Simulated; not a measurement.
# GeCl2 (model cell, started as rutile): following an unstable mode, part 2 of 3

Which phase does GeCl2 (model cell, started as rutile) fall into along its unstable mode, and how much energy does it gain?

DFT r2SCAN, scalar-relativistic, plane waves, PAW.

So far. Step 4 (The mode frozen in, largest atomic shift 0.14 Å): The run ends at a pressure of 0.59 GPa, with forces up to 0.077 eV/Å. Step 5 (Energy along the mode, all amplitudes (two of the runs …): The lowest of the steps tried is at 0.14 Å, 3.95 meV/atom below the parent; the bottom of the well need not coincide with a step.

The structure was built from a prototype and need not be the compound's stable phase.

**6. Relaxation from the frozen mode**

Starting from the lowest point found, all atoms and the cell are let go, so that strain and other modes of the same symmetry can join in.

File input.yaml:

```yaml
crystal:
  lattice:
    - [6.3207850091, 0.0, 0.0]
    - [0.0, 6.3207850091, 0.0]
    - [0.0, 0.0, 3.9452370847]
  atoms:
    - { symbol: Ge, position: [0.0023198966, -0.0023198966, 0.0] }
    - { symbol: Ge, position: [0.5113267734, 0.4886732266, 0.5] }
    - { symbol: Cl, position: [0.3003260661, 0.2969617541, 0.0] }
    - { symbol: Cl, position: [0.7030382459, 0.6996739339, 0.0] }
    - { symbol: Cl, position: [0.7829820976, 0.2170179024, 0.5] }
    - { symbol: Cl, position: [0.1856942775, 0.8143057225, 0.5] }
kpoints:
  mp_grid: { grid: [4, 4, 8] }
hamiltonian:
  xc: r2scan
scf:
  occupations: { method: fixed }
output:
  forces: true
  stress: true
  eigenvalues: true
relax:
  adjacent_minimum: "off"
  f_tol: 0.002
  max_steps: 120
  cell: { stress_tol: 0.03 }
```

Launch:

```sh
> dft run input.yaml --threads 8 --pin off --max-ram 14336MiB --backend cpu --events-out ev --progress --plain --runs-dir out
```

Numbers of over 12 decimals in the logs are rounded to 6 here.

Output:

```text
[...]
Crystal: 6 atoms, lattice volume = 157.621 Å³
Basis set: ecut = 500 eV, 4059 PW (Γ), exchange–correlation on 192×192×120 points (64 copies of the dense FFT grid, shifted against one another)
Bands: 34, of which v1, the nominal top of the filled ones, is band 28 counted from 1 (27 counted from 0)
Symmetry: 4 space group operations
[...]
k-points: 35 of 128 (time reversal used)
[...]
SCF iter   1: F=—  HF=-12944.721875 eV  |F-HF|=—  |Δ(HF+E_count)|=         —  Δρ=4.82e-3  dr2=2.05e-2  dr2_τ=8.73e-3  ethr=1.77e-3  ⟨swp⟩=5.0  Hψ=4287  notcnv=0  defer=133
[...]
SCF iter   7: F=-12944.740037 eV  HF=-12944.740037 eV  |F-HF|=1.61e-8  |Δ(HF+E_count)|=   1.40e-7  Δρ=3.12e-6  dr2=2.18e-8  dr2_τ=1.15e-9  ethr=1.79e-10  ⟨swp⟩=10.7  Hψ=5381  notcnv=0
SCF 1 converged in 7 iterations: F = -12944.740037 eV  dr2 = 2.18e-8
[...]
relax step   1: F+E_penalty+E_count = -12944.74003688 eV  Δ(F+E_penalty+E_count) = +0.000e0 eV  max|allowed force component| = 6.530e-2 eV/Å  Δτ_max = 0.0000 Å  P = +0.586 GPa  Ω = 157.621 Å³  (7 SCF iters, dr2 threshold 1.00e-7 eV, accepted)
Crystal: 6 atoms, lattice volume = 161.451 Å³
Basis set: ecut = 500 eV, 4111 PW (Γ), exchange–correlation on 192×192×120 points (64 copies of the dense FFT grid, shifted against one another)
[...]
iter 1 solved again at ethr=2.14e-5 eV; its pass at ethr=3.10e-3 eV (dr2=1.20e-2 eV) is discarded
[...]
SCF iter   6: F=-12944.756453 eV  HF=-12944.756453 eV  |F-HF|=5.41e-8  |Δ(HF+E_count)|=   5.76e-7  Δρ=1.22e-5  dr2=2.50e-7  dr2_τ=1.39e-8  ethr=1.07e-9  ⟨swp⟩=10.1  Hψ=5825  notcnv=0
SCF 2 converged in 6 iterations: F = -12944.756453 eV  dr2 = 2.50e-7
[...]
relax step   2: F+E_penalty+E_count = -12944.75645291 eV  Δ(F+E_penalty+E_count) = -1.642e-2 eV  max|allowed force component| = 1.227e-1 eV/Å  Δτ_max = 0.0503 Å  P = -0.138 GPa  Ω = 161.451 Å³  energy of the carried Pulay correction = -5.299e-4 eV  (6 SCF iters, dr2 threshold 6.00e-7 eV, accepted)
Crystal: 6 atoms, lattice volume = 162.353 Å³
Basis set: ecut = 500 eV, 4115 PW (Γ), exchange–correlation on 192×192×120 points (64 copies of the dense FFT grid, shifted against one another)
[...]
SCF iter   5: F=-12944.761023 eV  HF=-12944.761023 eV  |F-HF|=1.10e-7  |Δ(HF+E_count)|=   2.29e-6  Δρ=1.54e-5  dr2=4.25e-7  dr2_τ=1.45e-8  ethr=1.07e-9  ⟨swp⟩=10.4  Hψ=5644  notcnv=0
SCF 3 converged in 5 iterations: F = -12944.761023 eV  dr2 = 4.25e-7
relax step   3: F+E_penalty+E_count = -12944.76102276 eV  Δ(F+E_penalty+E_count) = -4.570e-3 eV  max|allowed force component| = 1.121e-1 eV/Å  Δτ_max = 0.0233 Å  P = -0.196 GPa  Ω = 162.353 Å³  energy of the carried Pulay correction = -6.530e-4 eV  (5 SCF iters, dr2 threshold 6.00e-7 eV, accepted)
[...]
relax step   4: F+E_penalty+E_count = -12944.76972311 eV  Δ(F+E_penalty+E_count) = -8.700e-3 eV  max|allowed force component| = 2.213e-2 eV/Å  Δτ_max = 0.0383 Å  P = +0.084 GPa  Ω = 163.191 Å³  energy of the carried Pulay correction = -7.665e-4 eV  (6 SCF iters, dr2 threshold 6.00e-7 eV, accepted)
[...]
relax step   5: F+E_penalty+E_count = -12944.77112144 eV  Δ(F+E_penalty+E_count) = -1.398e-3 eV  max|allowed force component| = 1.371e-2 eV/Å  Δτ_max = 0.0202 Å  P = -0.004 GPa  Ω = 164.497 Å³  energy of the carried Pulay correction = -9.424e-4 eV  (6 SCF iters, dr2 threshold 6.85e-8 eV, accepted)
[...]
relax step   6: F+E_penalty+E_count = -12944.77119942 eV  Δ(F+E_penalty+E_count) = -7.798e-5 eV  max|allowed force component| = 3.206e-3 eV/Å  Δτ_max = 0.0064 Å  P = +0.011 GPa  Ω = 164.693 Å³  energy of the carried Pulay correction = -9.687e-4 eV  (6 SCF iters, dr2 threshold 1.17e-8 eV, accepted)
[...]
relax step   7: F+E_penalty+E_count = -12944.77119477 eV  Δ(F+E_penalty+E_count) = +4.645e-6 eV  max|allowed force component| = 2.635e-3 eV/Å  Δτ_max = 0.0008 Å  P = -0.003 GPa  Ω = 164.754 Å³  energy of the carried Pulay correction = -9.768e-4 eV  (6 SCF iters, dr2 threshold 6.42e-10 eV, accepted)
[...]
relax step   8: F+E_penalty+E_count = -12944.77119643 eV  Δ(F+E_penalty+E_count) = -1.651e-6 eV  max|allowed force component| = 5.792e-5 eV/Å  Δτ_max = 0.0005 Å  P = -0.000 GPa  Ω = 164.752 Å³  energy of the carried Pulay correction = -9.767e-4 eV  (5 SCF iters, dr2 threshold 4.34e-10 eV, accepted)
[...]
SCF iter   6: F=-12944.772251 eV  HF=-12944.772251 eV  |F-HF|=1.64e-11  |Δ(HF+E_count)|=  7.46e-11  Δρ=6.60e-8  dr2=1.12e-11  dr2_τ=7.64e-13  ethr=1.00e-12  ⟨swp⟩=13.0  Hψ=6795  notcnv=0
SCF 9 converged in 6 iterations: F = -12944.772251 eV  dr2 = 1.12e-11
relax step   9: F+E_penalty+E_count = -12944.77225058 eV  Δ(F+E_penalty+E_count) = -1.054e-3 eV  max|allowed force component| = 5.922e-5 eV/Å  Δτ_max = 0.0000 Å  P = +0.001 GPa  Ω = 164.752 Å³  stress off target by 2.61e-3 GPa  SCF on the basis re-selected at this cell (its energy is not comparable with the rows above)  (6 SCF iters)
basis re-selected at this cell: Δ(F+E_penalty+E_count) = -1.054e-3 eV, ΔP = +0.001 GPa vs the last step (what re-selecting the basis moved, of the pressure what is left beyond the Pulay correction that the steps carried, after the strain that the cell walked since its last selection, with what the two solves' SCF thresholds leave and, on support functions, any second-order correction that the steps lacked; it is no m [...]
SCF converged after 6 iterations
Free energy (F): -12944.772251 eV
[...]
Internal energy: -12944.772251 eV  (E = F + TS)
E sigma→0 (E₀):  -12944.772251 eV
Fermi energy:    2.780365 eV
[...]
--- Forces (eV/Å), atoms counted from 1 ---
  atom   1  Ge    -0.00000650     0.00000650     0.00000000
  atom   2  Ge     0.00001261    -0.00001261     0.00000000
  atom   3  Cl    -0.00001520     0.00005922     0.00000000
  atom   4  Cl    -0.00005922     0.00001520     0.00000000
  atom   5  Cl     0.00002279    -0.00002279     0.00000000
  atom   6  Cl     0.00004554    -0.00004554     0.00000000
  max |Σ_I F_I| component: 2.23e-8 eV/Å
--- Stress (GPa, compression-positive) ---
        0.001360      -0.001253       0.000000
       -0.001253       0.001360       0.000000
        0.000000       0.000000       0.000647
  P = ⅓ Tr σ = 0.0011 GPa (0.011 kbar)
--- Band table (eV; the first three rows and the last of 35) ---
  k-point 0: bands = [... 24 lower, 0.7286, 0.8175, 1.1358, 2.6819, 5.0758, 5.4260, 6.0614, 7.8683, ... 2 higher]
  k-point 1: bands = [... 24 lower, 0.7162, 1.0292, 1.1059, 2.7804, 5.4327, 5.7762, 6.0730, 7.8785, ... 2 higher]
  k-point 2: bands = [... 24 lower, 0.5989, 0.9634, 1.3070, 2.7479, 6.0577, 6.4050, 6.4546, 7.7681, ... 2 higher]
  k-point 34: bands = [... 24 lower, 0.6388, 0.7387, 1.0447, 1.5408, 6.8101, 7.0765, 7.1648, 7.2140, ... 2 higher]
--- Relaxed structure (8 steps of the walk, 8 accepted, 1 SCFs on fresh bases) ---
  F+E_penalty+E_count = -12944.77225058 eV   max|allowed force component| = 5.922e-5 eV/Å   (the final SCF, on the basis selected at the relaxed cell)
  cell:  # Å, volume = 164.7524 Å³
    - [6.473597, -0.139687, 0.0]
    - [-0.139687, 6.473597, 0.0]
    - [0.0, 0.0, 3.933170]
  atoms:
    - { symbol: Ge, position: [0.00202347, -0.00202347, 0.0] }
    - { symbol: Ge, position: [0.520653, 0.479347, 0.5] }
    - { symbol: Cl, position: [0.305077, 0.286226, 0.0] }
    - { symbol: Cl, position: [0.713774, 0.694923, 0.0] }
    - { symbol: Cl, position: [0.771563, 0.228437, 0.5] }
    - { symbol: Cl, position: [0.172598, 0.827402, 0.5] }
```

The job ended after 70 s (8 threads of Arm Neoverse N1, shared host; peak memory 0.96 GiB).

The steps of the relaxation:

| step | energy less that of the first step (eV) | largest force component (eV/Å) | pressure (GPa) | volume (Å³) |
| --- | --- | --- | --- | --- |
| 1 | 0.0000 | 0.0653 | 0.59 | 157.62 |
| 2 | -0.0164 | 0.1227 | -0.14 | 161.45 |
| 3 | -0.0210 | 0.1121 | -0.20 | 162.35 |
| 4 | -0.0297 | 0.0221 | 0.08 | 163.19 |
| 5 | -0.0311 | 0.0137 | 0.00 | 164.50 |
| 6 | -0.0312 | 0.0032 | 0.01 | 164.69 |
| 7 | -0.0312 | 0.0026 | 0.00 | 164.75 |
| 8 | -0.0312 | 0.0001 | 0.00 | 164.75 |
| 9* | -0.0322 | 0.0001 | 0.00 | 164.75 |

Relaxation steps marked * repeat the geometry before them on a plane-wave basis chosen anew for their cell, so energy and pressure can jump there.

Forces are held to the 4 operations that the run works with; a distortion that breaks them can't arise in this run.

| conventional cell, symmetrised | before | after | change |
| --- | --- | --- | --- |
| a (Å) | 3.945 | 3.933 | -0.3 % |
| b (Å) | 8.939 | 8.958 | +0.2 % |
| c (Å) | 8.939 | 9.353 | +4.6 % |
| volume (Å³/atom) | 26.27 | 27.46 | +4.5 % |

The atoms that moved most (Å, as changes of fractional coordinates times the final cell):

| atom | dx | dy | dz | length |
| --- | --- | --- | --- | --- |
| Cl6 | -0.087 | 0.087 | 0.000 | 0.122 |
| Cl5 | -0.076 | 0.076 | 0.000 | 0.107 |
| Ge2 | 0.062 | -0.062 | 0.000 | 0.087 |
| Cl3 | 0.032 | -0.070 | 0.000 | 0.077 |
| Cl4 | 0.070 | -0.032 | 0.000 | 0.077 |

Final coordinates:

```cif
data_structure
_symmetry_space_group_name_H-M 'P 1'
_symmetry_Int_Tables_number 1
_cell_length_a 6.4751
_cell_length_b 6.4751
_cell_length_c 3.9332
_cell_angle_alpha 90.000
_cell_angle_beta 90.000
_cell_angle_gamma 92.472
_cell_volume 164.75
loop_
_atom_site_label
_atom_site_type_symbol
_atom_site_fract_x
_atom_site_fract_y
_atom_site_fract_z
_atom_site_occupancy
Ge1 Ge 0.00202 0.99798 0.00000 1
Ge2 Ge 0.52065 0.47935 0.50000 1
Cl3 Cl 0.30508 0.28623 0.00000 1
Cl4 Cl 0.71377 0.69492 0.00000 1
Cl5 Cl 0.77156 0.22844 0.50000 1
Cl6 Cl 0.17260 0.82740 0.50000 1
```

This step gave:

```
pressure          : 0.001122 GPa
gap on the k-mesh : 2.295 eV
volume per atom   : 27.46 Å³
```

The distorted start has space group Amm2; the relaxation ends in Amm2.

**7. The new phase in its own primitive cell**

The relaxed structure is symmetrised, reduced to its primitive cell and relaxed tightly, as its phonons need.

File input.yaml:

```yaml
crystal:
  lattice:
    - [3.9331700764, 0.0, 0.0]
    - [0.0, 4.4787506656, 4.6762983701]
    - [0.0, -4.4787506656, 4.6762983701]
  atoms:
    - { symbol: Ge, position: [0.0, 0.0020234722, 0.0020234722] }
    - { symbol: Ge, position: [0.5, 0.5206527159, 0.5206527159] }
    - { symbol: Cl, position: [0.0, 0.305076849, 0.7137737088] }
    - { symbol: Cl, position: [0.0, 0.7137737088, 0.305076849] }
    - { symbol: Cl, position: [0.5, 0.7715627299, 0.7715627299] }
    - { symbol: Cl, position: [0.5, 0.1725978813, 0.1725978813] }
kpoints:
  mp_grid: { grid: [6, 4, 4] }
hamiltonian:
  xc: r2scan
scf:
  occupations: { method: fixed }
output:
  forces: true
  stress: true
  eigenvalues: true
relax:
  adjacent_minimum: "off"
  f_tol: 0.001
  max_steps: 60
  cell: { stress_tol: 0.01 }
```

Output:

```text
[...]
Crystal: 6 atoms, lattice volume = 164.752 Å³
Basis set: ecut = 500 eV, 4195 PW (Γ), exchange–correlation on 120×192×192 points (64 copies of the dense FFT grid, shifted against one another)
Bands: 34, of which v1, the nominal top of the filled ones, is band 28 counted from 1 (27 counted from 0)
Symmetry: 4 space group operations
[...]
- [3.9331700764, 0.0, 0.0]
    - [0.0, 4.4787506656, 4.6762983701]
    - [0.0, -4.4787506656, 4.6762983701]
  atoms:
    - { symbol: Ge, position: [0.0, 0.00202347, 0.00202347] }
    - { symbol: Ge, position: [0.500000, 0.520653, 0.520653] }
    - { symbol: Cl, position: [0.0, 0.305077, 0.713774] }
    - { symbol: Cl, position: [0.0, 0.713774, 0.305077] }
    - { symbol: Cl, position: [0.500000, 0.771563, 0.771563] }
    - { symbol: Cl, position: [0.500000, 0.172598, 0.172598] }
[key lines of the parts left out:]
SCF converged after 7 iterations
Free energy (F): -12944.772171 eV
Fermi energy:    2.807095 eV
P = ⅓ Tr σ = 0.0015 GPa (0.015 kbar)
```

Elapsed: 14 s, on 8 threads; peak memory 0.94 GiB.

Little changed from the start: no atom moved by 0.005 Å and no cell edge by 0.1 %.

Numbers from this step:

- pressure: 0.001488 GPa
- gap on the k-mesh: 2.269 eV
- direct gap on mesh: 2.394 eV

The largest force component left is 0.20 meV/Å and the pressure is 0.001 GPa, within the tolerances set. The cell now holds 27.46 Å³/atom.

(Part 2 of 3 ends here.)

[Logs are printed without paths, hosts, clocks, repeated set-up lines and the standing remarks that a program may print on its own settings, such as how far it seeks lower states.]

[Hosts, paths, dates, database ids (printed as entryN), source tags and the programs' standing remarks are cut or masked in the printed files.]
